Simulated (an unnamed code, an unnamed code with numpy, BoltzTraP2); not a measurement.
# What limits the mobility in Ca2TeS (invented, CuAu-ordered zincblende type)

Aim: how strongly do carriers in Ca2TeS (invented, CuAu-ordered zincblende type) couple to the lattice, and what mobility can be expected? The cell was relaxed beforehand at this level; its volume lies 7.0 % under that of the starting entry.

Program: the unnamed code. Level of theory: DFT PBE, scalar-relativistic, plane waves, PAW. Results are calculated unless marked as measured.

**1. Set-up**

It takes space group P-4m2 (No. 115, tetragonal). The conventional cell has a = 4.768 Å, b = 4.768 Å, c = 6.560 Å, α = 90.00°, β = 90.00°, γ = 90.00°. S has 4 Ca at 2.76 Å nearest. Nearest to Te lie 4 Ca at 3.04 Å. Nearest to Ca lie 2 S at 2.76 Å and 2 Te at 3.04 Å. Farther neighbours and most contacts between anions are not listed.

**2. Tighter thresholds**

The runs that follow take small differences, which need a base closer to rest than an ordinary relaxation gives.

input.yaml reads:

```yaml
crystal:
  lattice:
    - [4.7684810018, 0.0, 0.0]
    - [0.0, 4.7684810018, 0.0]
    - [0.0, 0.0, 6.5604514368]
  atoms:
    - { symbol: S, position: [0.0, 0.0, 0.0] }
    - { symbol: Te, position: [0.5, 0.5, 0.5] }
    - { symbol: Ca, position: [0.0, 0.5, 0.2130440307] }
    - { symbol: Ca, position: [0.5, 0.0, 0.7869559693] }
kpoints:
  mp_grid: { grid: [6, 6, 4] }
hamiltonian:
  xc: pbe
scf:
  occupations: { method: fixed }
output:
  forces: true
  stress: true
  eigenvalues: true
relax:
  adjacent_minimum: "off"
  f_tol: 0.001
  max_steps: 60
  cell: { stress_tol: 0.01 }
```

Launch:

```bash
$ dft run input.yaml --threads 2 --pin off --max-ram 5120MiB --backend cpu --events-out ev --progress --plain --runs-dir out
```

Numbers of over 12 decimals in the logs are rounded to 6 here.

The log of the run:

```text
Engine: dft, aarch64-unknown-linux-gnu
Pseudopotentials: kind: paw
Pseudopotential: S, paw, valence charge 6, recommended cutoff 420 eV (normal), S.paw
Pseudopotential: Te, paw, valence charge 16, recommended cutoff 420 eV (normal), Te.paw
Pseudopotential: Ca, paw, valence charge 10, recommended cutoff 420 eV (normal), Ca.paw
Functional definition: PBE
  parameter kappa = 0.804
[...]
F+E_penalty+E_count = -11522.27660048 eV   max|allowed force component| = 8.670e-4 eV/Å   (the final SCF, on the basis selected at the relaxed cell)
  cell:  # Å, volume = 149.2260 Å³
    - [4.769316, 0, 0]
    - [0, 4.769316, 0.0]
    - [0, 0.0, 6.560430]
  atoms:
    - { symbol: S, position: [0, 0, 0.0] }
    - { symbol: Te, position: [0.5, 0.5, 0.5] }
    - { symbol: Ca, position: [0, 0.5, 0.213087] }
    - { symbol: Ca, position: [0.5, 0, 0.786913] }
[key lines of the parts left out:]
SCF converged after 6 iterations
Free energy (F): -11522.276600 eV
Fermi energy:    3.435933 eV
P = ⅓ Tr σ = -0.0009 GPa (-0.009 kbar)
```

Wall time 18 s (2 threads of Arm Neoverse V1, shared host); peak memory 0.42 GiB.

Little changed from the start: no atom moved by 0.005 Å and no cell edge by 0.1 %.

This step gave:

```yaml
free_energy: -11522.2766 eV
pressure: -9.06e-4 GPa
energy_per_atom: -2880.5692 eV
volume_per_atom: 37.31 Å³
vbm_k: 0, -0.5, 0
cbm_k: 0, 0, 0
gap_on_the_ground_state_mesh: 2.201 eV
direct_gap_on_the_ground_state_mesh: 2.317 eV
```

**3. Effective masses**

Central differences along 13 directions give the curvature at each extremum. Two step lengths are used, which the caption names.

input.yaml reads:

```yaml
crystal:
  lattice:
    - [4.7693155923, 0.0, 0.0]
    - [0.0, 4.7693155923, 0.0]
    - [0.0, 0.0, 6.5604298346]
  atoms:
    - { symbol: S, position: [0.0, 0.0, 0.0] }
    - { symbol: Te, position: [0.5, 0.5, 0.5] }
    - { symbol: Ca, position: [0.0, 0.5, 0.2130866902] }
    - { symbol: Ca, position: [0.5, 0.0, 0.7869133098] }
kpoints:
  mp_grid: { grid: [6, 6, 4] }
hamiltonian:
  xc: pbe
scf:
  occupations: { method: gaussian, width: 0.01 }
  n_extra_bands: 10
output:
  eigenvalues: true
  eigenstates:
    kpoints:
      - [0.0, 0.0, 0.0]
      - [0.006072481, 0.0, 0.0]
      - [0.0, 0.006072481, 0.0]
      - [0.0, 0.0, 0.008352999]
      - [0.004293893, 0.004293893, 0.0]
      - [0.004293893, -0.004293893, 0.0]
      - [0.004293893, 0.0, 0.005906462]
      - [0.004293893, 0.0, -0.005906462]
      [... 204 more points cut here ...]
checkpoint:
  read: start.run
  write: ck
  compress: false
  write_wavefunctions: false
  write_every: 100000
```

The log of the run:

```text
Warning: checkpoint.read: basis.xc_grid differs: saved 2, current 1 (points along each axis for each point of the dense box; where the key is left out runs that use forces, runs that use the stress, dielectric runs by a finite field, finite-displacement phonons, runs of phonons.displacement_patterns under a GGA or a meta-GGA, phonons by method: dfpt, dielectric runs by the response, runs on support functions, runs on [...]
[...]
--- Band table (eV; the first three rows and the last of 30) ---
  k-point 0: bands = [... 17 lower, 2.2333, 2.8050, 3.3204, 3.3204, 5.6371, 6.7635, 7.5115, 7.8567, ... 6 higher]
  k-point 1: bands = [... 17 lower, 2.2314, 2.4710, 3.3101, 3.3101, 6.1968, 7.0306, 7.8572, 7.9253, ... 6 higher]
  k-point 2: bands = [... 17 lower, 2.2294, 2.2294, 3.2998, 3.2998, 6.8652, 7.2177, 8.0182, 8.1760, ... 6 higher]
  k-point 29: bands = [... 17 lower, 2.4692, 2.4692, 2.6000, 2.8168, 6.2663, 6.7927, 7.4425, 7.4425, ... 6 higher]
[key lines of the parts left out:]
SCF converged after 3 iterations
Free energy (F): -11522.276693 eV
Fermi energy:    4.536546 eV
```

Run time: 43 s. Hardware: 2 threads; peak memory 0.69 GiB; 86 s of CPU time.

This step gave:

```yaml
free_energy: -11522.2767 eV
gap: 2.201 eV
least_direct_gap_at_the_extrema: 2.317 eV
```

Principal masses from central differences at 0.008 and 0.03 1/Å; none where several bands meet, where no mass tensor could be fitted or where the gap at the point is too small for a parabola. Band extrema:

```csv
band,point,k1,k2,k3,valleys in the zone,degeneracy,E - E_VBM (eV),direct gap there (eV),m1 (m_e),m2 (m_e),m3 (m_e),DOS mass of one valley (m_e),conductivity mass (m_e),non-parabolicity (1/eV)
conduction,Γ,0,0,0,1,1,2.201,2.317,0.311,0.588,0.588,0.476,0.454,-
conduction,M,-0.5,-0.5,0,1,1,2.531,3.04,1.17,1.86,1.86,1.59,1.56,-
valence,X,0,-0.5,0,2,1,0,3.389,0.784,5.61,9.7,3.49,1.93,-
valence,M,-0.5,-0.5,0,1,1,-0.5098,3.04,2.03,2.03,3.09,2.33,2.29,-
```

The refined gap is 2.201 eV, within a few meV of the value on the ground-state mesh. Spin–orbit coupling is left out, and with these heavy atoms it can move the edges and change the masses.

**4. Deformation potentials**

Levels of different cells share no zero. Differences between bands need none; single edges are taken against the potential at the nuclei and a deep semicore band.

This step: DFT PBE, scalar-relativistic, plane waves, PAW (unnamed code with numpy post-processing).

This step gave:

```yaml
modulus_for_uniform_scaling_voigt: 31.3 GPa
conduction_volume_potential: 2.858 eV, from the deepest semicore band
valence_volume_potential: 3.438 eV, from the deepest semicore band
longitudinal_constants: 42.4, 42.4, 29.1 GPa, along x, y and z of the run's Cartesian frame, ions relaxed
effective_acoustic_potentials: 2.75, 4.36 eV, electrons and holes, as the scattering model takes them: the volume part, with a shear part where a uniaxial potential or b and d were obtained; below cubic symmetry the r.m.s. over the strain directions that were run, each counted once
bulk_modulus: 29 GPa
volume_deformation_potential_of_the_gap: -0.58 eV, dE_gap/dlnV
pressure_coefficient_of_the_gap: 121 meV/GPa
```

Central differences at +-0.005; hydro per unit volume strain; mean over a degenerate set; potential at the nuclei: smooth potential under a Gaussian of 0.2 Å, mean over atoms; neither reference gives absolute potentials. Deformation, by row:

```csv
strain,band,point,kx (Å⁻¹),ky (Å⁻¹),kz (Å⁻¹),"dE/d(strain), from the electrostatic potential at the nuclei (eV)",the same from the deepest semicore band (eV),lowest branch less the mean (eV),highest branch less the mean (eV)
hydro,conduction,Γ,0,0,0,1.335,2.858,-,-
hydro,conduction,M,-0.659,-0.659,0,2.594,4.117,-,-
hydro,valence,X,0,-0.659,0,1.915,3.438,-,-
xx,conduction,Γ,0,0,0,1.598,3.176,-,-
xx,conduction,M,-0.659,-0.659,0,2.352,3.93,-,-
xx,valence,X,0,-0.659,0,-1.05,0.528,-,-
xx,valence,X,-0.659,0,0,2.995,4.573,-,-
zz,conduction,Γ,0,0,0,0.796,2.235,-,-
zz,conduction,M,-0.659,-0.659,0,3.069,4.508,-,-
zz,valence,X,0,-0.659,0,3.805,5.243,-,-
```

One per cent more volume, by uniform scaling, moves the gap of 2.20 eV by -6 meV.

**5. Linear response at Γ**

Polar scattering is set by the two dielectric constants and the longitudinal optical modes, which linear response at the zone centre gives.

This step: DFT PBE, scalar-relativistic, plane waves, PAW (unnamed code).

input.yaml, the sections that differ from step 3:

```yaml
scf:
  occupations: { method: fixed }
output:
  eigenvalues: true
phonons:
  method: dfpt
  dielectric: true
  rigid_motions: translations
# crystal, kpoints, hamiltonian: as in step 3
# checkpoint: removed
```

The log of the run:

```text
[...]
Crystal: 4 atoms, lattice volume = 149.226 Å³
Basis set: ecut = 420 eV, 2933 PW (Γ), exchange–correlation on 64×64×90 points (8 copies of the dense FFT grid, shifted against one another)
Bands: 26, of which v1, the nominal top of the filled ones, is band 21 counted from 1 (20 counted from 0)
Symmetry: 8 space group operations
k-points: 76 of 144 (irreducible under 1 space group operation, time reversal used)
[...]
optical modes at Γ + LO–TO along q̂ = [1.0000, 0.0000, 0.0000]:
      ω (cm⁻¹)  modes    IR ((D/Å)²/amu)
[...]
optical modes at Γ + LO–TO along q̂ = [0.0000, 1.0000, 0.0000]:
      ω (cm⁻¹)  modes    IR ((D/Å)²/amu)
[...]
optical modes at Γ + LO–TO along q̂ = [0.0000, 0.0000, 1.0000]:
      ω (cm⁻¹)  modes    IR ((D/Å)²/amu)
[...]
183.02      2             3.6154
        205.12      1             0.0000
        236.83      2            13.4041
        272.36      1             8.0022
[key lines of the parts left out:]
SCF converged after 10 iterations
Free energy (F): -11522.276600 eV
Fermi energy:    3.435932 eV
```

Elapsed: 2.8 min, on 2 threads; peak memory 1.5 GiB; 5.4 min of CPU time.

Numbers from this step:

```
free energy : -11522.2766 eV
point group : -42m
```

ε∞:

```
4.01 0.00 0.00
0.00 4.01 0.00
0.00 0.00 4.12
```

ε₀ (ions relaxed, fixed cell):

```
6.62 0.00 0.00
0.00 6.62 0.00
0.00 0.00 6.90
```

Born charge (rows field, columns displacement) (e), principal values of the symmetric part by kind of site:

```csv
atom,atoms with these values,low,middle,high,mean
S1,1,-2.20,-2.20,-1.98,-2.13
Te2,1,-2.03,-1.76,-1.76,-1.85
Ca3,2,1.90,2.00,2.06,1.99
```

In full for Te2:

```
-1.76  0.00  0.00
 0.00 -1.76  0.00
 0.00  0.00 -2.03
```

Transverse modes. Lines of the infrared spectrum (strongest = 100):

```csv
position (cm⁻¹),label,"IR intensity ((D/A)^2/amu), degenerate modes summed, relative"
71,E,0.7
148,B2,6.3
183,E,27
205,A1,0.0
217,B2,55
237,E,100
```

No LO-TO term; unit eigenvectors of the mass-weighted matrix. The modes at Γ (shares of kinetic energy by element, %):

```csv
mode,frequency (cm⁻¹),symmetry,S %,Te %,Ca %
1,0.0,-,13,53,33
2,0.0,-,13,53,33
3,0.0,-,13,53,33
4,71.1,E,27,29,43
5,71.1,E,27,29,43
6,148.2,B2,24,46,30
7,183.0,E,0,18,82
8,183.0,E,0,18,82
9,205.1,A1,0,0,100
10,217.2,B2,62,1,37
11,236.8,E,59,0,41
12,236.8,E,59,0,41
```

Displacements in mode 4 (71.1 cm⁻¹), the largest set to 1:
```
S1   0.91  0.43  0.00
Te2 -0.47 -0.22  0.00
Ca3 -0.23  0.47  0.00
Ca4  1.00 -0.11  0.00
```

Displacements in mode 10 (217.2 cm⁻¹), the largest set to 1:
```
S1   0.00  0.00  1.00
Te2  0.00  0.00  0.06
Ca3  0.00  0.00 -0.49
Ca4  0.00  0.00 -0.49
```

The ions raise the dielectric constant from 4.05 to 6.71, as means over the axes. At Γ itself the modes leave out the LO-TO term; with it the longitudinal polar modes lie above their transverse partners.

**6. Models fed with these numbers**

The masses and dielectric data now enter closed formulas: Feynman's polaron for polar coupling, and, with the potentials and the stiffness, relaxation times for acoustic, polar and impurity scattering.

This step: DFT PBE, scalar-relativistic, plane waves, PAW (unnamed code with numpy post-processing).

Parabolic valleys; elastic rates added, polar scattering with in-scattering (Rode's ladder). Electrons at 300 K, model:

```csv
n = N_ionised (cm^-3),mobility (cm²/Vs),|S| (uV/K),conductivity (S/cm),power factor (uW/cm K²)
1.00e15,70.4,961,0.0113,0.0104
1.00e16,69.1,764,0.111,0.0646
1.00e17,63.3,573,1.01,0.332
1.00e18,50.4,391,8.08,1.24
1.00e19,40.6,213,65.1,2.97
1.00e20,36.1,76,578,3.3
```

Isotropic Froehlich model, one effective LO mode; binding, v, w, mass and radius near 0 K, while the mobility takes v and w at 300 K. Polarons, by row:

```csv
carrier,Froehlich alpha,alpha hw (meV),Feynman binding energy (meV),v,w,model mass v²/w² (band masses),radius (Å),Hellwarth mobility at 300 K (cm²/Vs)
electron,1.35,46,47,3.1,2.77,1.26,33.3,46.4
hole,3.67,125,132,3.54,2.38,2.22,7.03,2.33
```

300 K, model. Table of mobility, electron, mobility by carriers:

```csv
carriers (cm^-3),"mobility, electron, mobility (cm²/Vs)"
1.0e15,70.4
1.0e16,69.1
1.0e17,63.3
1.0e18,50.4
1.0e19,40.6
1.0e20,36.1
```

Models at n = N_ionised = 1e16 cm^-3; no intervalley or optical deformation scattering. The electron mobility by temperature; values in cm²/Vs:

```csv
temperature (K),Hellwarth polaron,acoustic,polar optical,impurity,total
100,342,10700,1570,4400,832
150,123,5820,357,6970,288
200,75.2,3780,162,9770,145
300,46.4,2060,73.3,16000,69.1
400,36.2,1340,50.5,22800,48
500,30.9,957,40.8,30100,38.7
700,25.1,578,32,46100,29.9
```

Models at n = N_ionised = 1e16 cm^-3; no intervalley or optical deformation scattering. Table of hole mobility, Hellwarth polaron by temperature:

```csv
temperature (K),"hole mobility, Hellwarth polaron (cm²/Vs)"
100,16.2
150,5.76
200,3.58
300,2.33
400,1.93
500,1.72
700,1.5
```

Formulas: α = (e²/4πε₀ħ)(1/ε∞ − 1/ε₀)√(m/2ħω) with the density-of-states mass of one valley; Feynman's variational v and w at temperature (Ōsaka), with Hellwarth's mobility on the conductivity mass; acoustic rate ∝ D² kT g(E)/C; Brooks–Herring impurities; elastic rates added at each energy, and the polar term solved with its in-scattering on Rode's ladder of energies E ± ħω; hydrogenic level 13.6 eV · m/ε₀² on the conductivity mass. The relaxation-time rows were computed again from the same inputs, since a first pass had left out the in-scattering and read low.

The models took:

| Quantity | Value |
| --- | --- |
| masses from | DFT PBE, scalar-relativistic, plane waves, PAW  |
| coupling from | DFT PBE, scalar-relativistic, plane waves, PAW  |
| ε∞ | 4.048  |
| ε static | 6.714  |
| LO energy | 33.97 meV, effective (Hellwarth-Biaggio B) |
| longitudinal modulus | 38 GPa |
| potential reference | deepest semicore band  |
| electron DOS mass | 0.476 m_e, one valley and band |
| electron conductivity mass | 0.454 m_e |
| electron valleys or bands | 1  |
| electron deformation potential | 2.75 eV (0.5 at least) |
| hole DOS mass | 3.49 m_e, one valley and band |
| hole conductivity mass | 1.93 m_e |
| hole valleys or bands | 2  |

**7. Results**

| Property | Result |
| --- | --- |
| electron polaron | α = 1.35, binding 47 meV, Hellwarth mobility (polar modes) 46.4 cm²/Vs at 300 K |
| hole polaron | α = 3.67, binding 132 meV, Hellwarth mobility (polar modes) 2.33 cm²/Vs at 300 K |
| electron mobility, model, 300 K, 1e17 cm⁻³ | 63.3 cm²/Vs |

The relaxation-time mobilities include in-scattering, computed again from the inputs after a first pass without it. Both carriers couple with intermediate strength, and form large polarons of raised mass. No relaxation-time mobility is given for the hole: its polar coupling is too strong for a scattering picture. The continuum model cannot tell whether a carrier traps itself on a few atoms, as holes do in many halides and oxides. Two models stand side by side: the polaron model dresses the carrier and counts polar modes alone, while the relaxation-time model keeps the bare mass and adds acoustic and impurity scattering, so their mobilities need not agree. Hellwarth's formula also reads low where kT is well under the phonon energy, by about 3kT/2ħω. For electrons at 300 K and 1e16 cm⁻³ the polar optical scattering limits the model's mobility. The pressure coefficient in the table follows from the strain along each axis, since pressure strains this cell unevenly. The masses differ strongly by direction, which one averaged mobility hides. These are closed-form models on parabolic, isotropic bands, good for trends. They leave out intervalley, optical deformation and piezoelectric scattering, so where polar coupling is weak the mobilities can be several times too high, for holes up to ten times. Semilocal functionals usually give gaps that are too small, and light masses that are too light along with them. Spin–orbit coupling is left out, which can shift and split bands of the heavier elements. The structure was built on a prototype and is not known to exist; its stability against other structures was not tested. Below cubic symmetry pressure strains the axes unequally, so the pressure coefficient is built from the potentials along the axes and differs from −a/B.

[Launcher and loader lines and one remark on files are left out of these logs.]

[Logs are printed without paths, hosts, clocks, repeated set-up lines and the standing remarks that a program may print on its own settings, such as how far it seeks lower states.]

[Hosts, paths, dates, database ids (printed as entryN), source tags and the programs' standing remarks are cut or masked in the printed files.]
